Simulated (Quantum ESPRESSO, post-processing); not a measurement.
# 2H-MoSe2, 1 layer, rectangular cell, stepped through strain along the first axis, part 7 of 7

Aim: how the results for 2H-MoSe2, 1 layer, rectangular cell change with strain along the first axis.

Quantum ESPRESSO 7.5; plane-wave DFT, PBE, GBRV ultrasoft pseudopotentials.

So far. Step 9 (Relaxation with pw.x, 3 %): The relaxation lowers the energy by 2 meV an atom.

**11. Relaxing the ions, 4 %**

File m8.relax.in:

```
&control
  prefix = 'm8.relax'
  outdir = './out'
  pseudo_dir = './pseudo'
  nstep = 40
  forc_conv_thr = 0.0003
  calculation = 'relax'
  tstress = .true.
/
&system
  ibrav = 0
  nat = 6
  ntyp = 2
  ecutwfc = 50
  ecutrho = 250
  occupations = 'smearing'
  smearing = 'fd'
  degauss = 0.002
/
&electrons
  conv_thr = 1e-09
  mixing_beta = 0.4
  electron_maxstep = 120
  mixing_mode = 'plain'
/
&ions
/
ATOMIC_SPECIES
  Se  78.9710  se_pbe_v1.uspp.F.UPF
  Mo  95.9500  mo_pbe_v1.uspp.F.UPF
CELL_PARAMETERS angstrom
  3.45105302568000 0.00000000000000 0.00000000000000
  0.00000000000000 5.74748835500000 0.00000000000000
  0.00000000000000 0.00000000000000 18.53106367400000
ATOMIC_POSITIONS crystal
  Se  0.999999999900 0.333334077800 0.409929228600
  Se  0.500000000000 0.833334166800 0.409929240600
  Mo  0.000000000000 -0.000001680600 0.500000000000
  Mo  0.500000000000 0.499998525100 0.500000000000
  Se  0.999999999900 0.333334077800 0.590070771400
  Se  0.500000000000 0.833334166800 0.590070759400
K_POINTS automatic
  10 6 1 0 0 0
```

Launch:

```bash
$ OMP_NUM_THREADS=1 mpirun -n 4 pw.x -nk 4 -in m8.relax.in > m8.relax.out
```

What it wrote:

```text
[banner, memory and clock lines left out]
Program PWSCF v.7.5 starts
[...]
Message from routine setup:
[...]
number of electrons       =        52.00
     number of Kohn-Sham states=           31
     kinetic-energy cutoff     =      50.0000  Ry
     charge density cutoff     =     250.0000  Ry
[...]
number of k points=    24  Fermi-Dirac smearing, width (Ry)=  0.0020
[...]
Dense  grid:   165643 G-vectors     FFT dimensions: (  36,  60, 180)
[...]
negative rho (up, down):  4.639E-03 0.000E+00
     Starting wfcs are   42 randomized atomic wfcs
[...]
negative rho (up, down):  4.796E-03 0.000E+00
[...]
estimated scf accuracy    <       0.31599198 Ry
[...]
negative rho (up, down):  4.699E-03 0.000E+00
[...]
estimated scf accuracy    <       0.61863061 Ry
[...]
negative rho (up, down):  4.716E-03 0.000E+00
[...]
estimated scf accuracy    <       0.01279479 Ry
[...]
negative rho (up, down):  4.767E-03 0.000E+00
[...]
estimated scf accuracy    <       0.02583114 Ry
[...]
negative rho (up, down):  4.761E-03 0.000E+00
[...]
estimated scf accuracy    <       0.01423698 Ry
[...]
negative rho (up, down):  4.760E-03 0.000E+00
[...]
estimated scf accuracy    <       0.00831318 Ry
[...]
negative rho (up, down):  4.762E-03 0.000E+00
[...]
estimated scf accuracy    <       0.00058439 Ry
[...]
negative rho (up, down):  4.768E-03 0.000E+00
[...]
estimated scf accuracy    <       0.00005158 Ry
[...]
negative rho (up, down):  4.773E-03 0.000E+00
[...]
estimated scf accuracy    <       0.00012375 Ry
[...]
negative rho (up, down):  4.776E-03 0.000E+00
[...]
estimated scf accuracy    <       0.00005663 Ry
[...]
negative rho (up, down):  4.777E-03 0.000E+00
[...]
estimated scf accuracy    <       0.00000077 Ry
[...]
negative rho (up, down):  4.777E-03 0.000E+00
[...]
estimated scf accuracy    <       0.00000026 Ry
[...]
negative rho (up, down):  4.778E-03 0.000E+00
[...]
estimated scf accuracy    <          6.2E-09 Ry
[...]
negative rho (up, down):  4.778E-03 0.000E+00
[...]
estimated scf accuracy    <       0.00000002 Ry
[...]
negative rho (up, down):  4.778E-03 0.000E+00
[...]
estimated scf accuracy    <          3.1E-09 Ry
[...]
negative rho (up, down):  4.778E-03 0.000E+00
[...]
the Fermi energy is     0.4103 ev
!    total energy              =    -453.38272546 Ry
     estimated scf accuracy    <          1.3E-11 Ry
     smearing contrib. (-TS)   =      -0.00000000 Ry
     internal energy E=F+TS    =    -453.38272546 Ry
[...]
one-electron contribution =   -1725.82006553 Ry
     hartree contribution      =     865.43788369 Ry
     xc contribution           =    -157.41410194 Ry
     ewald contribution        =     564.41355833 Ry
     convergence has been achieved in  16 iterations
     negative rho (up, down):  4.778E-03 0.000E+00
[...]
Total force =     0.030346     Total SCF correction =     0.000004
[...]
negative rho (up, down):  4.778E-03 0.000E+00
[...]
negative rho (up, down):  4.791E-03 0.000E+00
[...]
negative rho (up, down):  4.789E-03 0.000E+00
[...]
estimated scf accuracy    <       0.00004108 Ry
[...]
negative rho (up, down):  4.787E-03 0.000E+00
[...]
estimated scf accuracy    <       0.00008642 Ry
[...]
negative rho (up, down):  4.785E-03 0.000E+00
[...]
estimated scf accuracy    <       0.00000394 Ry
[...]
negative rho (up, down):  4.784E-03 0.000E+00
[...]
estimated scf accuracy    <       0.00000056 Ry
[...]
negative rho (up, down):  4.784E-03 0.000E+00
[...]
estimated scf accuracy    <       0.00000028 Ry
[...]
negative rho (up, down):  4.784E-03 0.000E+00
[...]
estimated scf accuracy    <       0.00000008 Ry
[...]
negative rho (up, down):  4.784E-03 0.000E+00
[...]
estimated scf accuracy    <       0.00000001 Ry
[...]
negative rho (up, down):  4.784E-03 0.000E+00
[...]
estimated scf accuracy    <          1.4E-09 Ry
[...]
negative rho (up, down):  4.784E-03 0.000E+00
[...]
the Fermi energy is     0.4222 ev
!    total energy              =    -453.38349366 Ry
     estimated scf accuracy    <          1.1E-10 Ry
     smearing contrib. (-TS)   =      -0.00000000 Ry
     internal energy E=F+TS    =    -453.38349366 Ry
[...]
one-electron contribution =   -1728.99713938 Ry
     hartree contribution      =     867.01678170 Ry
     xc contribution           =    -157.43374539 Ry
     ewald contribution        =     566.03060940 Ry
     convergence has been achieved in   9 iterations
     negative rho (up, down):  4.784E-03 0.000E+00
[...]
Total force =     0.020332     Total SCF correction =     0.000017
[...]
negative rho (up, down):  4.784E-03 0.000E+00
[...]
negative rho (up, down):  4.799E-03 0.000E+00
[...]
negative rho (up, down):  4.796E-03 0.000E+00
[...]
estimated scf accuracy    <       0.00004995 Ry
[...]
negative rho (up, down):  4.793E-03 0.000E+00
[...]
estimated scf accuracy    <       0.00010902 Ry
[...]
negative rho (up, down):  4.791E-03 0.000E+00
[...]
estimated scf accuracy    <       0.00000426 Ry
[...]
negative rho (up, down):  4.790E-03 0.000E+00
[...]
estimated scf accuracy    <       0.00000085 Ry
[...]
negative rho (up, down):  4.790E-03 0.000E+00
[...]
estimated scf accuracy    <       0.00000185 Ry
[...]
negative rho (up, down):  4.790E-03 0.000E+00
[...]
estimated scf accuracy    <       0.00000006 Ry
[...]
negative rho (up, down):  4.790E-03 0.000E+00
[...]
estimated scf accuracy    <       0.00000003 Ry
[...]
negative rho (up, down):  4.790E-03 0.000E+00
[...]
estimated scf accuracy    <          1.7E-09 Ry
[...]
negative rho (up, down):  4.790E-03 0.000E+00
[...]
estimated scf accuracy    <          2.3E-10 Ry
[...]
negative rho (up, down):  4.790E-03 0.000E+00
[...]
estimated scf accuracy    <          1.1E-10 Ry
[...]
negative rho (up, down):  4.790E-03 0.000E+00
[...]
the Fermi energy is     0.4329 ev
!    total energy              =    -453.38398003 Ry
     estimated scf accuracy    <          1.9E-11 Ry
     smearing contrib. (-TS)   =      -0.00000000 Ry
     internal energy E=F+TS    =    -453.38398003 Ry
[...]
one-electron contribution =   -1732.55769576 Ry
     hartree contribution      =     868.78617294 Ry
     xc contribution           =    -157.45612977 Ry
     ewald contribution        =     567.84367256 Ry
     convergence has been achieved in  11 iterations
     negative rho (up, down):  4.790E-03 0.000E+00
[...]
Total force =     0.009743     Total SCF correction =     0.000007
[...]
negative rho (up, down):  4.790E-03 0.000E+00
[...]
negative rho (up, down):  4.805E-03 0.000E+00
[...]
negative rho (up, down):  4.802E-03 0.000E+00
[...]
estimated scf accuracy    <       0.00004294 Ry
[...]
negative rho (up, down):  4.799E-03 0.000E+00
[...]
estimated scf accuracy    <       0.00009186 Ry
[...]
negative rho (up, down):  4.797E-03 0.000E+00
[...]
estimated scf accuracy    <       0.00000342 Ry
[...]
negative rho (up, down):  4.796E-03 0.000E+00
[...]
estimated scf accuracy    <       0.00000074 Ry
[...]
negative rho (up, down):  4.796E-03 0.000E+00
[...]
estimated scf accuracy    <       0.00000158 Ry
[...]
negative rho (up, down):  4.796E-03 0.000E+00
[...]
estimated scf accuracy    <       0.00000005 Ry
[...]
negative rho (up, down):  4.796E-03 0.000E+00
[...]
estimated scf accuracy    <       0.00000003 Ry
[...]
negative rho (up, down):  4.796E-03 0.000E+00
[...]
estimated scf accuracy    <          3.5E-09 Ry
[...]
negative rho (up, down):  4.796E-03 0.000E+00
[...]
estimated scf accuracy    <          3.3E-10 Ry
[...]
negative rho (up, down):  4.796E-03 0.000E+00
[...]
estimated scf accuracy    <          1.1E-10 Ry
[...]
negative rho (up, down):  4.796E-03 0.000E+00
[...]
the Fermi energy is     0.4431 ev
!    total energy              =    -453.38412380 Ry
     estimated scf accuracy    <          2.2E-11 Ry
     smearing contrib. (-TS)   =      -0.00000000 Ry
     internal energy E=F+TS    =    -453.38412380 Ry
[...]
one-electron contribution =   -1735.94334886 Ry
     hartree contribution      =     870.46840425 Ry
     xc contribution           =    -157.47774198 Ry
     ewald contribution        =     569.56856279 Ry
     convergence has been achieved in  11 iterations
     negative rho (up, down):  4.796E-03 0.000E+00
[...]
Total force =     0.001807     Total SCF correction =     0.000009
[...]
negative rho (up, down):  4.796E-03 0.000E+00
[...]
negative rho (up, down):  4.796E-03 0.000E+00
[...]
negative rho (up, down):  4.796E-03 0.000E+00
[...]
estimated scf accuracy    <       0.00000009 Ry
[...]
negative rho (up, down):  4.796E-03 0.000E+00
[...]
estimated scf accuracy    <       0.00000007 Ry
[...]
negative rho (up, down):  4.796E-03 0.000E+00
[...]
estimated scf accuracy    <       0.00000004 Ry
[...]
negative rho (up, down):  4.796E-03 0.000E+00
[...]
estimated scf accuracy    <       0.00000004 Ry
[...]
negative rho (up, down):  4.796E-03 0.000E+00
[...]
estimated scf accuracy    <          8.1E-10 Ry
[...]
negative rho (up, down):  4.796E-03 0.000E+00
[...]
estimated scf accuracy    <          9.1E-10 Ry
[...]
negative rho (up, down):  4.796E-03 0.000E+00
[...]
estimated scf accuracy    <          2.3E-11 Ry
[...]
negative rho (up, down):  4.796E-03 0.000E+00
[...]
the Fermi energy is     0.4434 ev
!    total energy              =    -453.38412620 Ry
     estimated scf accuracy    <          5.9E-12 Ry
     smearing contrib. (-TS)   =      -0.00000000 Ry
     internal energy E=F+TS    =    -453.38412620 Ry
[...]
one-electron contribution =   -1736.00984500 Ry
     hartree contribution      =     870.50151453 Ry
     xc contribution           =    -157.47822858 Ry
     ewald contribution        =     569.60243285 Ry
     convergence has been achieved in   8 iterations
     negative rho (up, down):  4.796E-03 0.000E+00
[...]
Total force =     0.000929     Total SCF correction =     0.000005
[...]
negative rho (up, down):  4.796E-03 0.000E+00
[...]
negative rho (up, down):  4.796E-03 0.000E+00
[...]
negative rho (up, down):  4.796E-03 0.000E+00
[...]
estimated scf accuracy    <       0.00000010 Ry
[...]
negative rho (up, down):  4.796E-03 0.000E+00
[...]
estimated scf accuracy    <       0.00000006 Ry
[...]
negative rho (up, down):  4.796E-03 0.000E+00
[...]
estimated scf accuracy    <       0.00000003 Ry
[...]
negative rho (up, down):  4.796E-03 0.000E+00
[...]
estimated scf accuracy    <       0.00000002 Ry
[...]
negative rho (up, down):  4.796E-03 0.000E+00
[...]
estimated scf accuracy    <          6.4E-10 Ry
[...]
negative rho (up, down):  4.796E-03 0.000E+00
[...]
estimated scf accuracy    <          2.9E-10 Ry
[...]
negative rho (up, down):  4.796E-03 0.000E+00
[...]
estimated scf accuracy    <          1.1E-11 Ry
[...]
negative rho (up, down):  4.796E-03 0.000E+00
[...]
the Fermi energy is     0.4444 ev
!    total energy              =    -453.38412709 Ry
     estimated scf accuracy    <          2.3E-12 Ry
     smearing contrib. (-TS)   =      -0.00000000 Ry
     internal energy E=F+TS    =    -453.38412709 Ry
[...]
one-electron contribution =   -1736.10255853 Ry
     hartree contribution      =     870.54757136 Ry
     xc contribution           =    -157.47888496 Ry
     ewald contribution        =     569.64974504 Ry
     convergence has been achieved in   8 iterations
     negative rho (up, down):  4.796E-03 0.000E+00
[...]
Total force =     0.000003     Total SCF correction =     0.000003
[...]
negative rho (up, down):  4.796E-03 0.000E+00
[...]
```

Wall time 7.7 min (4 MPI ranks of Arm Neoverse V1, shared host); peak memory 1.3 GiB; 31 min of CPU time.

The steps of the relaxation:

```
step  energy less that of the first step (eV)  largest force (eV/Å)
   1                                   0.0000                0.3595
   2                                  -0.0105                0.2478
   3                                  -0.0171                0.1232
   4                                  -0.0190                0.0259
   5                                  -0.0191                0.0132
   6                                  -0.0191                0.0000
```

The atoms that moved most (Å):

```
atom     dx      dy      dz  length
 Se1  0.000   0.005   0.023   0.023
 Se5  0.000   0.005  -0.023   0.023
 Se2  0.000   0.005   0.023   0.023
 Se6  0.000   0.005  -0.023   0.023
 Mo4  0.000  -0.010   0.000   0.010
 Mo3  0.000  -0.010   0.000   0.010
```

The relaxation lowers the energy by 3 meV an atom.

Read from the output:

* free energy: -6168.6053 eV
* Fermi energy: 0.4444 eV

**12. Self-consistent run, 4 %**

File m8.scf.in:

```
&control
  prefix = 'm8.scf'
  outdir = './out'
  pseudo_dir = './pseudo'
  calculation = 'scf'
  tprnfor = .true.
/
&system
  ibrav = 0
  nat = 6
  ntyp = 2
  ecutwfc = 40
  ecutrho = 200
  occupations = 'smearing'
  smearing = 'fd'
  degauss = 0.002
  nbnd = 30
/
&electrons
  conv_thr = 1e-09
  mixing_beta = 0.4
  electron_maxstep = 120
  mixing_mode = 'plain'
/
ATOMIC_SPECIES
  Se  78.9710  se_pbe_v1.uspp.F.UPF
  Mo  95.9500  mo_pbe_v1.uspp.F.UPF
CELL_PARAMETERS angstrom
  3.45105302568000 0.00000000000000 0.00000000000000
  0.00000000000000 5.74748835500000 0.00000000000000
  0.00000000000000 0.00000000000000 18.53106367400000
ATOMIC_POSITIONS crystal
  Se  0.999999999900 0.334194219300 0.411160373500
  Se  0.500000000000 0.834194222600 0.411160364700
  Mo  0.000000000000 -0.001721792300 0.500000000000
  Mo  0.500000000000 0.498278242300 0.500000000000
  Se  0.999999999900 0.334194219300 0.588839626500
  Se  0.500000000000 0.834194222600 0.588839635300
K_POINTS automatic
  10 6 1 0 0 0
```

Launch:

```bash
$ OMP_NUM_THREADS=1 mpirun -n 4 pw.x -nk 4 -in m8.scf.in > m8.scf.out
```

What it wrote:

```text
[banner, memory and clock lines left out]
Program PWSCF v.7.5 starts
[...]
Message from routine setup:
[...]
number of electrons       =        52.00
     number of Kohn-Sham states=           30
     kinetic-energy cutoff     =      40.0000  Ry
     charge density cutoff     =     200.0000  Ry
[...]
number of k points=    24  Fermi-Dirac smearing, width (Ry)=  0.0020
[...]
Dense  grid:   118629 G-vectors     FFT dimensions: (  30,  50, 160)
[...]
negative rho (up, down):  5.027E-03 0.000E+00
     Starting wfcs are   42 randomized atomic wfcs
[...]
negative rho (up, down):  5.177E-03 0.000E+00
[...]
estimated scf accuracy    <       0.31073016 Ry
[...]
negative rho (up, down):  5.089E-03 0.000E+00
[...]
estimated scf accuracy    <       0.53228304 Ry
[...]
negative rho (up, down):  5.080E-03 0.000E+00
[...]
estimated scf accuracy    <       0.01604129 Ry
[...]
negative rho (up, down):  5.130E-03 0.000E+00
[...]
estimated scf accuracy    <       0.05390120 Ry
[...]
negative rho (up, down):  5.132E-03 0.000E+00
[...]
estimated scf accuracy    <       0.00116929 Ry
[...]
negative rho (up, down):  5.131E-03 0.000E+00
[...]
estimated scf accuracy    <       0.00026762 Ry
[...]
negative rho (up, down):  5.130E-03 0.000E+00
[...]
estimated scf accuracy    <       0.00016863 Ry
[...]
negative rho (up, down):  5.126E-03 0.000E+00
[...]
estimated scf accuracy    <       0.00001106 Ry
[...]
negative rho (up, down):  5.127E-03 0.000E+00
[...]
estimated scf accuracy    <       0.00002672 Ry
[...]
negative rho (up, down):  5.128E-03 0.000E+00
[...]
estimated scf accuracy    <       0.00000623 Ry
[...]
negative rho (up, down):  5.128E-03 0.000E+00
[...]
estimated scf accuracy    <       0.00000105 Ry
[...]
negative rho (up, down):  5.128E-03 0.000E+00
[...]
estimated scf accuracy    <       0.00000018 Ry
[...]
negative rho (up, down):  5.128E-03 0.000E+00
[...]
estimated scf accuracy    <       0.00000003 Ry
[...]
negative rho (up, down):  5.128E-03 0.000E+00
[...]
estimated scf accuracy    <       0.00000001 Ry
[...]
negative rho (up, down):  5.128E-03 0.000E+00
[...]
the Fermi energy is     0.3084 ev
!    total energy              =    -453.38202393 Ry
     estimated scf accuracy    <          6.8E-10 Ry
     smearing contrib. (-TS)   =      -0.00000000 Ry
     internal energy E=F+TS    =    -453.38202393 Ry
[...]
one-electron contribution =   -1736.10113798 Ry
     hartree contribution      =     870.54973497 Ry
     xc contribution           =    -157.48036597 Ry
     ewald contribution        =     569.64974504 Ry
     convergence has been achieved in  15 iterations
     negative rho (up, down):  5.128E-03 0.000E+00
[...]
Total force =     0.000145     Total SCF correction =     0.000045
[...]
```

The job ended after 75 s (4 MPI ranks; peak memory 0.9 GiB; 5 min of CPU time).

This step gave:

- free energy: -6168.5767 eV
- Fermi energy: 0.3084 eV
- valence top, on the run's zero: -0.3016 eV
- conduction bottom, on the run's zero: 1.046 eV
- gap by band count: 1.348 eV

**13. The series side by side**

The series in one table, energies over the lowest:

```
strain along the first axis  energy (eV)  gap along the path (eV)  upper vacuum level over the valence top of the mesh (eV)  lower vacuum level over that top (eV)
                       -4 %       0.1174                    1.487                                                     5.232                                  5.232
                       -3 %       0.0641                    1.524                                                     5.262                                  5.262
                       -2 %       0.0277                    1.553                                                      5.29                                   5.29
                       -1 %       0.0068                    1.502                                                     5.318                                  5.318
                        0 %       0.0000                    1.453                                                     5.345                                  5.345
                        1 %       0.0061                    1.405                                                     5.372                                  5.372
                        2 %       0.0242                    1.357                                                     5.398                                  5.398
                        3 %       0.0534                    1.311                                                     5.425                                  5.425
                        4 %       0.0927                    1.266                                                     5.451                                  5.451
```

**14. Worked from the printed numbers**

A parabola through the energies within ±2 % has E = 64.88 eV × ε² -0.077 eV × ε; for the curvature, over A = 19.072 Å² this is 64.88 × 2/19.072 × 16.02 = 109 N/m.

**15. Outcome**

- in-plane stiffness along the strain: 109 N/m
- gap along the path, at -4 % and at 4 %: 1.49, 1.27 eV
- upper vacuum level over the valence top of the mesh, at -4 % and at 4 %: 5.23, 5.45 eV
- lower vacuum level over that top, at -4 % and at 4 %: 5.23, 5.45 eV

The series holds 9 members; in-plane stiffness along the strain: 109 N/m (PBE, GBRV ultrasoft). The energy is lowest near zero strain. From -4 % to 4 % the gap along the path goes from 1.49 to 1.27 eV by way of 1.55 at -2 %. From -4 % to 4 % the upper vacuum level over the valence top of the mesh rises from 5.23 to 5.45 eV. From -4 % to 4 % the lower vacuum level over that top rises from 5.23 to 5.45 eV. Semilocal gaps are too small; the 1×1 cell can't ripple over many cells under compression as a free sheet would. No spin-orbit coupling.

[Logs are printed without paths, hosts, clocks, repeated set-up lines and the standing remarks that a program may print on its own settings, such as how far it seeks lower states.]

[Hosts, paths, dates, database ids (printed as entryN), source tags and the programs' standing remarks are cut or masked in the printed files.]

[Maps of the electrostatic potential energy from the unnamed code leave out the sawtooth potential of an applied field or a dipole correction, so their vacuum need not be flat; planar profiles and work functions include it.]
